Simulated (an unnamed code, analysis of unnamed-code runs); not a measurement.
# A hop of Zn in Zn3SbN3 (Cm), charge −2, part 2 of 4

Aim: the barrier of one jump in Zn3SbN3 (Cm) at charge −2: V_Zn hop (2.9 Å). The model is a cell of 56 host atoms with 1 Zn taken out; Zn is the atom that moves.

unnamed code; plane-wave PAW DFT, PBEsol; nudged elastic band between two relaxed defect structures at fixed charge in a uniform background.

So far: The structure; Relaxation of the start point, charge −2.

**3. Relaxation of the end point, charge −2**

Level of this step: plane-wave PAW DFT, PBEsol; relaxation of all atoms of a defect supercell at fixed charge in a uniform background (unnamed code).

The end point is relaxed in the same cell and settings, so that the two energies compare. Atoms more than 3.2 Å from the middle of the hop start where the first relaxation left them, the nearer ones on or close to their ideal places, with small random displacements.

Contents of qm2.end/input.yaml:

```yaml
crystal:
  lattice:
    - [6.75971426, -6.53433939, 0.00612541]
    - [6.75971426, 6.53433939, 0.00612541]
    - [-6.39637934, 0.0, 9.04065438]
  atoms:
    - { symbol: Zn, position: [0.18059989, 0.1783737, 0.43918634] }
    - { symbol: Zn, position: [0.34682158, 0.11147182, 0.23383458] }
    - { symbol: Zn, position: [0.12731593, 0.34137119, 0.24300089] }
    - { symbol: Sb, position: [0.46963901, 0.46963901, 0.50000293] }
    - { symbol: "N", position: [0.0286474, 0.29253282, 0.34905008] }
    - { symbol: "N", position: [0.29751371, 0.0294376, 0.35134095] }
    - { symbol: "N", position: [0.15684927, 0.15258629, 0.09759059] }
    - { symbol: Zn, position: [0.17386688, 0.18179304, 0.94150798] }
    - { symbol: Zn, position: [0.33974943, 0.11856034, 0.74005995] }
    - { symbol: Zn, position: [0.12172265, 0.3448593, 0.73855584] }
    - { symbol: Sb, position: [0.47032134, 0.46943194, 1.0006358] }
    - { symbol: "N", position: [0.02976039, 0.30114433, 0.85085894] }
    - { symbol: "N", position: [0.28714637, 0.02924383, 0.85007483] }
    - { symbol: "N", position: [0.15183709, 0.15309191, 0.5934259] }
    - { symbol: Zn, position: [0.18039555, 0.67952706, 0.44299652] }
    - { symbol: Zn, position: [0.34338541, 0.62344264, 0.24331872] }
    - { symbol: Zn, position: [0.12449201, 0.84598983, 0.24283462] }
    - { symbol: Sb, position: [0.47217256, 0.97147602, 0.5056658] }
    - { symbol: "N", position: [0.02964214, 0.79456583, 0.35088297] }
    - { symbol: "N", position: [0.29495179, 0.52975905, 0.35243523] }
    - { symbol: "N", position: [0.15386661, 0.65537867, 0.09700755] }
    - { symbol: Zn, position: [0.17728828, 0.67995901, 0.94093868] }
    - { symbol: Zn, position: [0.34352688, 0.62982835, 0.74445327] }
    - { symbol: Zn, position: [0.11762401, 0.84229396, 0.74161893] }
    - { symbol: Sb, position: [0.46518807, 0.97176296, 1.00385989] }
    - { symbol: "N", position: [0.02893677, 0.79398648, 0.84957044] }
    - { symbol: "N", position: [0.29350805, 0.52958887, 0.8511104] }
    - { symbol: "N", position: [0.1496464, 0.65300066, 0.59511734] }
    - { symbol: Zn, position: [0.67652354, 0.17748486, 0.43750449] }
    - { symbol: Zn, position: [0.84101316, 0.11968011, 0.23494547] }
    - { symbol: Zn, position: [0.62172212, 0.34303863, 0.24179967] }
    - { symbol: Sb, position: [0.96971149, 0.46802676, 0.50053896] }
    - { symbol: "N", position: [0.52522196, 0.29005007, 0.34645353] }
    - { symbol: "N", position: [0.79318142, 0.02742881, 0.34754544] }
    - { symbol: "N", position: [0.64808111, 0.15297243, 0.09365209] }
    - { symbol: Zn, position: [0.67030413, 0.16278413, 0.93034572] }
    - { symbol: Zn, position: [0.84384643, 0.12729188, 0.74139957] }
    - { symbol: Zn, position: [0.62077677, 0.34461118, 0.74179916] }
    - { symbol: Sb, position: [0.97026277, 0.47400671, 1.00333679] }
    - { symbol: "N", position: [0.52479285, 0.29054544, 0.84814039] }
    - { symbol: "N", position: [0.79398648, 0.02893677, 0.84957044] }
    - { symbol: "N", position: [0.65306573, 0.15506957, 0.59455815] }
    - { symbol: Zn, position: [0.67849326, 0.67849326, 0.44043488] }
    - { symbol: Zn, position: [0.84520458, 0.61935545, 0.23883777] }
    - { symbol: Zn, position: [0.62092299, 0.84117702, 0.24018266] }
    - { symbol: Sb, position: [0.96969148, 0.97128351, 0.5001539] }
    - { symbol: "N", position: [0.52939649, 0.79523412, 0.35201535] }
    - { symbol: "N", position: [0.7962002, 0.52641592, 0.34761624] }
    - { symbol: "N", position: [0.65389138, 0.65107306, 0.09584296] }
    - { symbol: Zn, position: [0.67849326, 0.67849326, 0.94043488] }
    - { symbol: Zn, position: [0.621993, 0.84257, 0.740087] }
    - { symbol: Sb, position: [0.96963901, 0.96963901, 1.00000293] }
    - { symbol: "N", position: [0.52893677, 0.79398648, 0.84957044] }
    - { symbol: "N", position: [0.79398648, 0.52893677, 0.84957044] }
    - { symbol: "N", position: [0.65126316, 0.65126316, 0.59434241] }
total_charge: -2
basis:
  ecutwfc: 420
  xc_grid: 2
hamiltonian:
  xc: pbesol
kpoints:
  mp_grid: { grid: [1, 1, 1], shift: [0.25, 0.25, 0.25] }
scf:
  occupations: { method: fixed }
  max_iter: 100
output:
  forces: true
relax:
  f_tol: 0.02
  max_steps: 70
  random_displacement: { amplitude: 0.01, seed: 6479 }
```

Run with:

```
dft run input.yaml --threads 32 --pin off --max-ram 84787MiB --backend cuda --events-out ev --progress --plain --runs-dir out --max-vram 78GiB
```

Numbers of over 12 decimals in the logs are rounded to 6 here.

The log of the run:

```text
[...]
Crystal: 55 atoms, lattice volume = 799.168 Å³
Basis set: ecut = 420 eV, 15649 PW (Γ), exchange–correlation on 128×128×150 points (8 copies of the dense FFT grid, shifted against one another)
Bands: 314, of which v1, the nominal top of the filled ones, is band 259 counted from 1 (258 counted from 0)
Symmetry: 1 space group operations
k-points: 1
[...]
SCF iter   1: F=—  HF=-135785.409565 eV  |F-HF|=—  |Δ(HF+E_count)|=         —  Δρ=2.61e-2  dr2=4.05e0  ethr=1.77e-3  ⟨swp⟩=5.0  Hψ=1091  notcnv=0  defer=53
[...]
SCF iter   2: F=—  HF=-135784.323194 eV  |F-HF|=—  |Δ(HF+E_count)|=    1.09e0  Δρ=5.07e-3  dr2=1.92e-1  ethr=7.81e-4  ⟨swp⟩=2.0  Hψ=536  notcnv=0  defer=52
[...]
SCF iter  10: F=-135784.138231 eV  HF=-135784.138231 eV  |F-HF|=3.62e-7  |Δ(HF+E_count)|=   2.62e-6  Δρ=1.15e-5  dr2=1.78e-6  ethr=1.93e-9  ⟨swp⟩=2.0  Hψ=1051  notcnv=0
[...]
SCF converged after 8 iterations
[...]
max |Σ_I F_I| component: 4.28e-5 eV/Å
--- Relaxed structure (6 steps of the walk, 6 accepted, 0 SCFs on fresh bases) ---
  F+E_penalty+E_count = -135784.79206050 eV   max|allowed force component| = 1.923e-2 eV/Å
  atoms:
    - { symbol: Zn, position: [0.176834, 0.180753, 0.438496] }
    - { symbol: Zn, position: [0.340260, 0.127631, 0.242437] }
    [... 1 atom left out ...]
    - { symbol: Sb, position: [0.472572, 0.478164, 0.504185] }
    [... 21 atoms left out ...]
    - { symbol: N, position: [0.045233, 0.807941, 0.858323] }
    [... 14 atoms left out ...]
    - { symbol: N, position: [0.794456, 0.027488, 0.853171] }
    [... 1 atom left out ...]
    - { symbol: Zn, position: [0.676556, 0.680356, 0.439403] }
    [... 6 atoms left out ...]
    - { symbol: Zn, position: [0.685091, 0.674248, 0.939949] }
    - { symbol: Zn, position: [0.636619, 0.831456, 0.748075] }
    - { symbol: Sb, position: [0.976037, 0.964877, 0.999171] }
    - { symbol: N, position: [0.531823, 0.792026, 0.855455] }
    - { symbol: N, position: [0.798391, 0.523407, 0.858749] }
    - { symbol: N, position: [0.638217, 0.658613, 0.585089] }
```

Wall time 4.2 s (1 × NVIDIA GB200 with 32 threads of Arm Neoverse V2, shared host); peak memory 1.3 GiB; 14 s of CPU time.

The steps of the relaxation:

```tsv
step	energy less that of the first step (eV)	largest force component (eV/Å)
1	0.0000	1.2846
2	-0.4666	0.6163
3	-0.5924	0.3810
4	-0.6402	0.1061
5	-0.6520	0.0516
6	-0.6538	0.0192
```

The atoms that moved most (Å, from the sites as typed, ahead of the random displacement):

```tsv
atom	dx	dy	dz	length
Zn51	-0.026	-0.169	0.071	0.185
N26	0.149	-0.016	0.078	0.169
Zn3	-0.015	0.144	-0.085	0.168
Zn2	0.011	0.148	0.077	0.167
N55	0.022	0.132	-0.085	0.159
Zn22	-0.101	0.043	-0.103	0.150
Zn36	0.094	0.043	0.091	0.137
N12	-0.096	-0.078	-0.012	0.125
```

Neighbours of Zn51 at the end:

```tsv
atom	distance (Å)
N55	1.867
N53	1.971
N41	1.982
Zn50	2.943
Zn36	2.989
Sb52	3.083
Sb4	3.187
Zn43	3.293
Sb18	3.314
```

This step gave:

| Item | Value |
| --- | --- |
| free energy | -135784.7921 eV |
| r.m.s. move of the farther half of the atoms | 0.03929 Å |
| largest move from the ideal geometry of this structure, a common shift of the far atoms taken out | 0.1989 Å |

The relaxation gained 0.654 eV and ended with a largest force component of 0.019 eV/Å. The end lies within 1 meV of the start.

(Part 2 of 4 ends here.)

[Logs are printed without paths, hosts, clocks, repeated set-up lines and the standing remarks that a program may print on its own settings, such as how far it seeks lower states.]

[Hosts, paths, dates, database ids (printed as entryN), source tags and the programs' standing remarks are cut or masked in the printed files.]
